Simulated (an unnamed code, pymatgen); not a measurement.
# What does InSb2N look like in a diffractometer?

Space group P6_3/mmc (no. 194), a = 3.2878 Å, c = 17.9508 Å.

```csv
site,atom,x,y,z
4f,Sb,2/3,1/3,0.5870
2d,In,1/3,2/3,3/4
2a,N,0,0,1/2
```

A made-up structure: cell and coordinates come from a r2SCAN relaxation of a made-up starting structure.

Q: Which lines appear with Cu Kα1 X-rays, λ = 1.54056 Å between 5° and 65°, and how strong are they (lines of intensity 2 or more; isotropic B of 0.81 Å² (Sb), 0.76 Å² (In) and 1.55 Å² (N))?

```tsv
2θ (°)	d (Å)	I	hkl
29.839	2.9918	31.3	006
31.391	2.8473	19.1	100
34.867	2.5711	100.0	103
43.858	2.0625	18.9	106
55.883	1.6439	16.2	110
56.266	1.6336	21.9	109
61.985	1.4959	3.6	0 0 12
64.640	1.4407	17.6	116
```

The strongest lines are 103 at 34.87°, 006 at 29.84° and 109 at 56.27°. These are simulated lines (pymatgen; kinematic powder X-ray diffraction, neutral independent atoms without anomalous dispersion, Lorentz-polarisation factor of an unpolarised beam without monochromator).

Intensity goes as |F|² × multiplicity × Lorentz-polarisation factor, with F = Σ f exp(−B s²) × Σ exp 2πi(hx + ky + lz) over the elements, s = sin θ/λ (f in electrons):

| hkl | s (Å⁻¹) | Sb: f·T × phase sum | In: f·T × phase sum | N: f·T × phase sum | abs F | m | LP | I |
| --- | --- | --- | --- | --- | --- | --- | --- | --- |
| 103 | 0.194 | 40.06 × (-3.46) | 38.85 × (-1.73) | 4.39 × (0.00) | 205.7 | 12 | 19.5 | 100.0 |
| 116 | 0.347 | 30.03 × (-3.96) | 28.90 × (-2.00) | 2.29 × (2.00) | 172.2 | 12 | 4.9 | 17.6 |
| 100 | 0.176 | 41.41 × (-2.00) | 40.15 × (-1.00) | 4.73 × (2.00) | 113.5 | 6 | 24.5 | 19.1 |

For 103, |F| is 83 % of what all atoms in phase would give; for 100 it is 44 %.

Give the powder pattern for neutrons of λ = 1.5402 Å (absorption by In left out), 2θ from 10° to 65° (lines of intensity 0.1 or more; isotropic B of 1.23 Å² (Sb), 0.9 Å² (In) and 1.48 Å² (N)).

| 2θ (°) | d (Å) | I | hkl |
| --- | --- | --- | --- |
| 19.762 | 4.4877 | 14.3 | 004 |
| 29.832 | 2.9918 | 4.4 | 006 |
| 31.384 | 2.8473 | 1.0 | 100 |
| 31.787 | 2.8122 | 1.4 | 101 |
| 32.968 | 2.7140 | 48.6 | 102 |
| 34.858 | 2.5711 | 97.9 | 103 |
| 37.363 | 2.4042 | 53.1 | 104 |
| 40.144 | 2.2439 | 6.6 | 008 |
| 43.848 | 2.0625 | 100.0 | 106 |
| 47.675 | 1.9055 | 1.9 | 107 |
| 50.809 | 1.7951 | 7.0 | 0 0 10 |
| 51.821 | 1.7624 | 20.1 | 108 |
| 55.869 | 1.6439 | 65.1 | 110 |
| 56.252 | 1.6336 | 36.6 | 109 |
| 56.882 | 1.6170 | 21.2 | 112 |
| 59.854 | 1.5436 | 9.0 | 114 |
| 60.948 | 1.5185 | 10.0 | 1 0 10 |
| 61.969 | 1.4959 | 17.0 | 0 0 12 |
| 64.623 | 1.4407 | 6.2 | 116 |

The strongest lines are 106 at 43.85°, 103 at 34.86° and 110 at 55.87°. Calculated with pymatgen: kinematic powder neutron diffraction, constant wavelength, bound coherent scattering lengths of natural elements, Lorentz factor 1/(sin² θ cos θ), nuclear scattering alone.

Scattering powers: Sb Z = 51, b = 5.57 fm, In Z = 49, b = 4.065 fm and N Z = 7, b = 9.36 fm.

Natural In absorbs thermal neutrons strongly, which the calculation leaves out; a real measurement needs a thin or isotope-enriched sample.

Wall times of the underlying runs (InSb2N), all on 4 threads of Intel Xeon 6975P-C (Granite Rapids), shared host:

| program | run | level | atoms | k-mesh | cutoff | wall time |
| --- | --- | --- | --- | --- | --- | --- |
| pymatgen | X-ray powder pattern | – | – | – | – | 1.4 s |
| pymatgen | neutron powder pattern | – | – | – | – | 2 s |
| unnamed code | cell relaxation | r2SCAN | 8 | 9×9×2 | 500 eV | 59 s |

[Logs are printed without paths, hosts, clocks, repeated set-up lines and the standing remarks that a program may print on its own settings, such as how far it seeks lower states.]

[A formula made up here can match a known compound.]
